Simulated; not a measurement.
## 1T-BiTeI under honeycomb PbTe, AC: dipole of the cell against applied field, fitted and tested on a withheld row

System: 1T-BiTeI under honeycomb PbTe, AC, 1 I, 1 Bi, 2 Te and 1 Pb in the cell. Cell as run: a = 4.295, b = 4.295, c = 27.487 Å, angles 90.0, 90.0, 120.0°, 5 atoms. From the study “Stack of 1T-BiTeI under honeycomb PbTe, shifted by two thirds of the diagonal in a perpendicular field”.

Method: plane-wave DFT, PBE-D3(BJ), built-in PAW; response to a field along the normal, atoms held. The program's warnings: xc potential rough in thin density. Semilocal functionals give gaps that are too small, and excitons are not included. The field series itself is without spin-orbit coupling.

Results; the value marked ? is withheld:

| applied field (V/Å) | dipole of the cell (e·Å) |
| --- | --- |
| -0.2 | -0.0459 |
| -0.1 | ? |
| 0 | 0.1491 |
| 0.1 | 0.2461 |
| 0.2 | 0.3428 |
| 0.35 | 0.4877 |

Q: What dipole of the cell should the row at applied field = -0.1 V/Å hold? Fit a suitable law to the other rows.

**Law.** In a weak field the induced dipole is proportional to the field, so the points should lie on a straight line whose intercept is the permanent dipole. In symbols, p = c0 + c1 F, with dipole of the cell in e·Å.

**Fit.** Least squares on 5 rows: the means are 0.09 for F and 0.23596 for the value; the sums about the means are Sxx = 0.172 and Sxy = 0.166863. So c1 = Sxy/Sxx = 0.970134 and c0 = 0.23596 − c1 × 0.09 = 0.148648.

| applied field (V/Å) | computed | fit | computed − fit |
| --- | --- | --- | --- |
| -0.2 | -0.0459 | -0.04538 | -0.00052 |
| 0 | 0.1491 | 0.14865 | 0.00045 |
| 0.1 | 0.2461 | 0.24566 | 0.00044 |
| 0.2 | 0.3428 | 0.34267 | 0.00013 |
| 0.35 | 0.4877 | 0.48819 | -0.00049 |

The slope, 0.97 e Å²/V, is the response of the cell; times 14.40 eV Å it is a polarisability volume α of 14 Å³. Over the cell's area of 15.98 Å², 4πα/A = 11 Å, which in a slab model is d (1 − 1/ε).

**Prediction.** At applied field = -0.1 V/Å the law predicts 0.05163 e·Å. The computed value is 0.0518 e·Å, 0.00017 above the prediction. The row lies between fitted rows, so this is an interpolation. The miss is smaller than the rms residual of the fit, 0.00043.

Measured cost of this study's runs, whether or not they are used above (PBE-D3(BJ), BiTe2PbI, 5 atoms, k-mesh 12×12×1, cutoff 420 eV), all on 4 threads of Arm Neoverse N1, shared host:

| run | runs | wall time |
| --- | --- | --- |
| SCF, bands and DOS | 2 | 60 to 64 s each |
| SCF and bands | 4 | 50 to 55 s each |

[Hosts, paths, dates, database ids (printed as entryN), source tags and the programs' standing remarks are cut or masked in the printed files.]

[Maps of the electrostatic potential energy from the program leave out the sawtooth potential of an applied field or a dipole correction, so their vacuum need not be flat; planar profiles and work functions include it.]
